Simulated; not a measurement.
# λ, α²F and ρ(T) of Zn2W in the AlB2 type, part 2 of 4

Question: is the lattice of Zn2W in the AlB2 type stable, and if so, what are its coupling constant and resistivity?

DFT PBE, scalar-relativistic, plane waves, PAW; PAW set soft_1.

So far. Step 2 (Relaxation): The largest force is now zero by symmetry and the largest stress component 0.0082 GPa. The relaxed cell has a = 4.295, c = 2.756 Å (conventional setting).

The structure was built from a prototype and need not be the compound's stable phase.

## (3) Relaxing tightly for phonons

No force is left; the cell is relaxed once more with another smearing and tight thresholds.

File input.yaml:

```yaml
crystal:
  lattice:
    - [4.2953598579, 3.352e-06, 0.0]
    - [-2.1476828319, 3.7198890794, 0.0]
    - [0.0, 0.0, 2.7563569963]
  atoms:
    - { symbol: W, position: [0.0, 0.0, 0.0] }
    - { symbol: Zn, position: [0.3333333333, 0.6666666667, 0.5] }
    - { symbol: Zn, position: [0.6666666667, 0.3333333333, 0.5] }
kpoints:
  mp_grid: { grid: [9, 9, 9] }
hamiltonian:
  xc: pbe
  pseudopotentials: { kind: paw, paw: { folder: soft_1 } }
scf:
  occupations: { method: methfessel_paxton, width: 0.2 }
output:
  forces: true
  stress: true
  eigenvalues: true
relax:
  adjacent_minimum: "off"
  f_tol: 0.001
  max_steps: 60
  cell: { stress_tol: 0.01 }
```

On the command line:

```bash
dft run input.yaml --threads 4 --pin off --max-ram 12288MiB --backend cpu --events-out ev --progress --plain --runs-dir out
```

Numbers of over 12 decimals in the logs are rounded to 6 here.

Log:

```text
[the first part of the log is left out]
  E_vxc        = -334.720695  (∫ρ·V_xc dr)
  E_paw        = -12367.821144  (= ΣΔE_a)
  E_vpaw       = -993.740252  (= ΣTr[D̂ρ^β])
  E_aug_tail   = -0.000360  (compensation charges beyond the density's cutoff)
  E_ewald      = -4092.133949
  E_smearing   = -0.002912  (= −TS)
  E_closure    = 0.000000  (closes the sum)
  Σ components = -17022.881127   (vs F -17022.881127, Δ=0.00e0)
[...]
--- Stress (GPa, compression-positive) ---
       -0.001204      -0.000000      -0.000000
       -0.000000      -0.001204      -0.000000
       -0.000000      -0.000000      -0.000390
  P = ⅓ Tr σ = -0.0009 GPa (-0.009 kbar)
--- Band table (eV; the first three rows and the last of 60) ---
[...]
--- Relaxed structure (4 steps of the walk, 4 accepted, 1 SCFs on fresh bases) ---
[...]
cell:  # Å, volume = 44.0352 Å³
    - [4.289992, 3.3478298534006908e-6, 0]
    - [-2.144999, 3.715240, 0]
    - [0, 0, 2.762842]
  atoms:
    - { symbol: W, position: [0, 0, 0] }
    - { symbol: Zn, position: [0.333333, 0.666667, 0.500000] }
    - { symbol: Zn, position: [0.666667, 0.333333, 0.500000] }
```

Wall time 5.1 s (4 threads of Intel Xeon Platinum 8259CL at 2.50GHz (Skylake/Cascade Lake), shared host); peak memory 0.47 GiB; 18 s of CPU time.

Step by step:

```
step  energy less that of the first step (eV)  largest force component (eV/Å)  pressure (GPa)  volume (Å³)
   1                                   0.0000                          0.0000            0.03        44.04
   2                                  -0.0002                          0.0000           -0.25        44.10
   3                                  -0.0003                          0.0000           -0.02        44.04
   4                                  -0.0003                          0.0000            0.00        44.04
   5                                  -0.0003                          0.0000            0.00        44.04
```

The log counts 1 steps on a newly chosen plane-wave basis, not all of them marked here; energy and pressure can jump at such steps.

| conventional cell, symmetrised | before | after | change |
| --- | --- | --- | --- |
| a (Å) | 4.295 | 4.290 | -0.1 % |
| b (Å) | 4.295 | 4.290 | -0.1 % |
| c (Å) | 2.756 | 2.763 | +0.2 % |
| volume (Å³/atom) | 14.68 | 14.68 | -0.0 % |

The relaxed structure:

```
W Zn
1.0
     4.28999    0.00000    0.00000
    -2.14500    3.71524    0.00000
     0.00000    0.00000    2.76284
W Zn
1 2
Direct
  0.00000 0.00000 0.00000
  0.33333 0.66667 0.50000
  0.66667 0.33333 0.50000
```

This step gave:

| Property | Result |
| --- | --- |
| pressure | -9.32e-4 GPa |

The largest force is now zero by symmetry and the largest stress component 0.0012 GPa, small enough for phonons.

## (4) Phonons: q 2×2×2, k 4×4×6

Before any scattering is computed, the phonons show whether the structure is a minimum.

File input.yaml:

```yaml
crystal:
  lattice:
    - [4.2899918283, 3.3478e-06, 0.0]
    - [-2.1449988135, 3.7152402314, 0.0]
    - [0.0, 0.0, 2.7628422975]
  atoms:
    - { symbol: W, position: [0.0, 0.0, 0.0] }
    - { symbol: Zn, position: [0.3333333333, 0.6666666667, 0.5] }
    - { symbol: Zn, position: [0.6666666667, 0.3333333333, 0.5] }
kpoints:
  mp_grid: { grid: [4, 4, 6] }
hamiltonian:
  xc: pbe
  pseudopotentials: { kind: paw, paw: { folder: soft_1 } }
scf:
  occupations: { method: methfessel_paxton, width: 0.2 }
output:
  eigenvalues: true
phonons:
  method: dfpt
  qmesh: [2, 2, 2]
  temperatures: { t_max: 1000, t_step: 50 }
  qpath:
    path:
      - [[0.0, 0.0, 0.0], [0.5, 0.0, 0.0], [0.33333333, 0.33333333, 0.0], [0.0, 0.0, 0.0], [0.0, 0.0, 0.5], [0.5, 0.0, 0.5], [0.33333333, 0.33333333, 0.5], [0.0, 0.0, 0.5]]
      - [[0.5, 0.0, 0.5], [0.5, 0.0, 0.0]]
      - [[0.33333333, 0.33333333, 0.5], [0.33333333, 0.33333333, 0.0]]
    npoints: 10
```

Log:

```text
Warning: phonons: the dynamical matrix that this run interpolates holds no multipole term above the dipole-dipole one, and a site of this crystal is no centre of inversion, so its interpolated transverse optical and acoustic branches and sound speeds can stay off near Gamma, and the density of states and the thermodynamics with them. What a run solves at a wave vector of phonons.qpoints, Gamma apart, where the deck admits one, is free of this, and under fd what a larger phonons.supercell samples
[...]
Crystal: 3 atoms, lattice volume = 44.035 Å³
Basis set: ecut = 420 eV, 879 PW (Γ), exchange–correlation on 60×60×40 points (8 copies of the dense FFT grid, shifted against one another)
Bands: 23, of which v1, the nominal top of the filled ones, is band 19 counted from 1 (18 counted from 0)
Symmetry: 24 space group operations
k-points: 16 of 96
[...]
SCF iter   1: F=—  HF=-17023.613708 eV  |F-HF|=—  |Δ(HF+E_count)|=         —  Δρ=6.44e-2  dr2=2.71e0  ethr=3.10e-3  ⟨swp⟩=5.4  Hψ=1771  notcnv=0
[...]
SCF iter   9: F=-17022.857909 eV  HF=-17022.857909 eV  |F-HF|=0.00e0  |Δ(HF+E_count)|=  5.86e-10  S|Δr|=    0.00e0  Δρ=1.56e-7  dr2=5.64e-12  ethr=1.00e-12  ⟨swp⟩=5.4  Hψ=2172  notcnv=0
SCF 1 converged in 9 iterations: F = -17022.857909 eV  dr2 = 5.64e-12
[...]
SCF iter   1: F=—  HF=-17022.857908 eV  |F-HF|=—  |Δ(HF+E_count)|=         —  Δρ=3.02e-7  dr2=1.42e-11  ethr=3.80e-8  ⟨swp⟩=3.4  Hψ=2804  notcnv=0
eigensolver tolerance schedule: the retry pair's looser diagonalisation over-reported the residual by 1018296.67 of it (diagonalisation noise at an unbounded share of the residual, at the tolerance the schedule requests for it); recorded, not acted on — ethr = c·dr2/N_el stays at c = 1.0e-1
[...]
SCF iter   2: F=—  HF=-17022.857909 eV  |F-HF|=—  |Δ(HF+E_count)|=   1.05e-6  S|Δr|=    0.00e0  Δρ=2.32e-7  dr2=1.94e-11  ethr=1.00e-12  ⟨swp⟩=3.5  Hψ=951  notcnv=0
SCF iter   3: F=-17022.857909 eV  HF=-17022.857909 eV  |F-HF|=0.00e0  |Δ(HF+E_count)|=  7.28e-12  S|Δr|=    0.00e0  Δρ=1.17e-7  dr2=5.55e-12  ethr=1.00e-12  ⟨swp⟩=2.9  Hψ=1171  notcnv=0
SCF 2 converged in 3 iterations: F = -17022.857909 eV  dr2 = 5.55e-12
phonons: the bands overlap, so this run is a metal and interpolates without the dipole-dipole term. If the crystal is really an insulator or semiconductor, its LO-TO splitting is missing
NSCF: frozen V_eff on 16 k-points
[...]
DFPT response loops at q = (0, 0, 0) (fractional): preconditioner auto → Kerker (q_TF=auto, 2.662 Å⁻¹) (partly filled bands, converged f_vac=0.000); β = 1.00, the filter's whole step (`scf.mixing.beta` (0.50) is not read by the response loops under this deck's `scf.mixing.preconditioner`; to damp them name `kerker` or `kerker_dos`, under which they read `scf.mixing.beta`, and type it under 1.00, their step now; both keys bind the ground state too); Broyden in place of MSR1
[...]
SCF converged after 9 iterations
Stability not checked: this state was not tested for a lower state beside it, because cold or Methfessel-Paxton smearing, or corrected tetrahedra, fill the levels in a way that the test cannot read (fill_not_monotonic; see scf.lower_state_search)
Free energy (F): -17022.857909 eV
[...]
Internal energy: -17022.839279 eV  (E = F + TS)
E sigma→0 (E₀):  -17022.853252 eV
Entropy (-TS):   -0.018630 eV (-6.210 meV/atom)
Fermi energy:    15.331841 eV
[...]
--- Band table (eV; the first three rows and the last of 16) ---
  k-point 0: bands = [... 15 lower, 12.4692, 12.4692, 12.5287, 17.3327, 17.8518, 17.8518, 18.9494, 18.9494]
  k-point 1: bands = [... 15 lower, 13.0883, 13.0883, 13.5257, 15.9034, 15.9034, 17.6984, 20.8499, 21.1288]
  k-point 2: bands = [... 15 lower, 14.0502, 14.2497, 14.2497, 14.5670, 14.5670, 18.8559, 19.2761, 20.7149]
  k-point 15: bands = [... 15 lower, 11.6629, 13.0632, 13.7927, 14.7064, 16.3317, 17.6262, 18.9081, 19.4793]
--- Phonons (Γ-DFPT): 4 representative perturbations + reference (Σ response iterations 13) ---
  ASR residual: 1.178e-4 → 0.000e0 eV/Å²; symmetrization residual: 5.177e-6 eV/Å²
  ASR residual per site (eV/Å²): 1.18e-4 5.71e-5 5.71e-5
  Γ frequencies (cm⁻¹): 0.00 0.00 0.00 88.43 129.42 164.17 164.17 235.33 235.33
--- Phonons (arbitrary-q DFPT): 4 irreducible q on the 2×2×2 mesh ---
  q = [0.0000, 0.0000, 0.0000] (star 1, of the zone-centre solve; hermiticity 1.21e-6, symmetrization 1.02e-7): 0.00 0.00 0.00 88.43 129.42 164.17 164.17 235.33 235.33
  q = [0.0000, 0.0000, -0.5000] (star 1, 4 solved perturbations in 112 linear systems a pass and spin channel, the states on 40 of 96 k-point pairs; hermiticity 3.90e-7, symmetrization 5.15e-7): 81.06 118.48 118.48 127.03 128.43 128.43 180.67 234.11 234.11
[...]
sum rule: each row above includes the acoustic sum rule's correction from the zone centre's row sums; it moved no ω² by more than (0.49 cm⁻¹)²
  mesh force constants: q→R imaginary residual 1.99e-17; ASR residual 1.178e-4 → 0.000e0 eV/Å²; symmetrization residual 7.105e-15 eV/Å²
  interpolated dispersion: 93 rows × 9 modes
  density of states and harmonic sums: on the 18×18×22 q-mesh, interpolated from the force constants of a 2×2×2 supercell (no non-analytic term)
  largest difference from the sums on the solved wave vectors: F 8.72e-2 eV, S 1.19e-4 and C_V 3.23e-5 eV/K
  zero-point energy: 0.078037 eV/cell   skipped modes (ω ≤ 0): 3   left out of the sums: 4.68e-5 of the cell's modes: C_V's classical limit lies that fraction below 3 k_B per atom; for a crystal, a wire or a layer, F and S can be off by more, and a phonons.interpolated_qmesh denser along its periods is the remedy for the sampling
```

Elapsed: 28 s, on 4 threads; peak memory 0.59 GiB.

This step gave:

```yaml
zero_point_energy: 0.07804 eV/cell
share_of_imaginary_modes_in_the_plain_interpolation_between_solved_wavevectors: 0
highest_frequency_solved_or_plainly_interpolated: 253.1 cm⁻¹
debye_temperature_second_moment: 282 K
```

Solved on the 2×2×2 mesh alone; all other wavevectors are interpolated. The phonon branches at the labelled points (cm⁻¹):

```csv
point,branch 1,branch 2,branch 3,branch 4,branch 5,branch 6,branch 7,branch 8,branch 9
Γ,0,0,0,88,129,164,164,235,235
halfway,38,53,82,88,122,139,143,230,246
M,73,76,82,101,102,103,164,211,253
halfway,69,76,81,97,99,100,176,211,249
K,68,68,91,93,95,95,199,199,246
halfway,41,60,88,89,120,131,144,230,245
Γ,0,0,0,88,129,164,164,235,235
halfway,69,69,69,109,153,155,155,235,235
A,81,118,118,127,128,128,181,234,234
halfway,68,103,122,129,136,152,183,227,235
L,68,87,115,138,145,166,183,221,235
halfway,69,93,114,122,160,173,180,208,242
H,70,105,105,112,173,173,189,189,246
halfway,67,104,120,121,144,157,183,222,238
A,81,118,118,127,128,128,181,234,234
jump to L,68,87,115,138,145,166,183,221,235
halfway,75,78,108,109,121,149,169,216,245
M,73,76,82,101,102,103,164,211,253
jump to H,70,105,105,112,173,173,189,189,246
halfway,82,82,82,102,140,140,196,196,246
K,68,68,91,93,95,95,199,199,246
```

The phonon branches as a text plot (rows in cm⁻¹):

```
    248 |  ************                  ***         ************
    237 |***          *******************   *********
    227 |   *        *             ****      **
    216 |    ***   **                  *          *******
    206 |       **                      *  **
    195 |        **                      *                *******
    185 |                       *********** ******       *
    174 |       *  *          **        *****     ***    *
    163 |*    **    *   **** *       ***** *      ** **** **
    153 | *  *         *    **      *  *    ***     **      *
    142 |  **        **    ** **   ****      **   *
    132 |** *        * ****     ****** *       ****** *      *
    121 |  **        **       *******   *   ****** *** *      *
    111 |    **     *        *  * ** ******** **  ***** *****  *
    100 |     **** *       **  *    *    *****         ***** ** *
     90 |*****   **********   *      ****             *     *****
     79 |     ***  ** *      ******            **********  ***
     69 |  * ******                ************   **  *  **   ***
     58 | * **     ***      *
     47 |  **         **   *
     37 | *          **   *
     26 | **           ** *
     16 |*             **
      5 |*              **
         Γ    M   K      Γ       A    L   H     A|L     M|H     K
```

Lowest modes at the softest wavevector of the mesh. The modes at q = (0.500, 0.500, 0.500) (shares of kinetic energy by element, %):

```
mode  frequency (cm⁻¹)  W %  Zn %
   1              68.1   95     5
   2              86.7   70    30
   3             114.7    0   100
   4             138.2  100     0
   5             145.4    0   100
   6             165.7    0   100
```

Displacements in mode 1 (68.1 cm⁻¹), the largest set to 1, in the home cell:
```
W1   0.00  0.00  1.00
Zn2 -0.23  0.13  0.00
Zn3  0.23 -0.13  0.00
```

Displacements in mode 6 (165.7 cm⁻¹), the largest set to 1, in the home cell:
```
W1   0.00  0.00  0.00
Zn2  1.00 -0.58  0.00
Zn3  1.00 -0.58  0.00
```

Among the solved wavevectors the lowest mode, translations apart, is 68.1 cm⁻¹, so these are real on this k mesh.

(Continued in part 3 of 4.)

[Logs are printed without paths, hosts, clocks, repeated set-up lines and the standing remarks that a program may print on its own settings, such as how far it seeks lower states.]

[Hosts, paths, dates, database ids (printed as entryN), source tags and the programs' standing remarks are cut or masked in the printed files.]
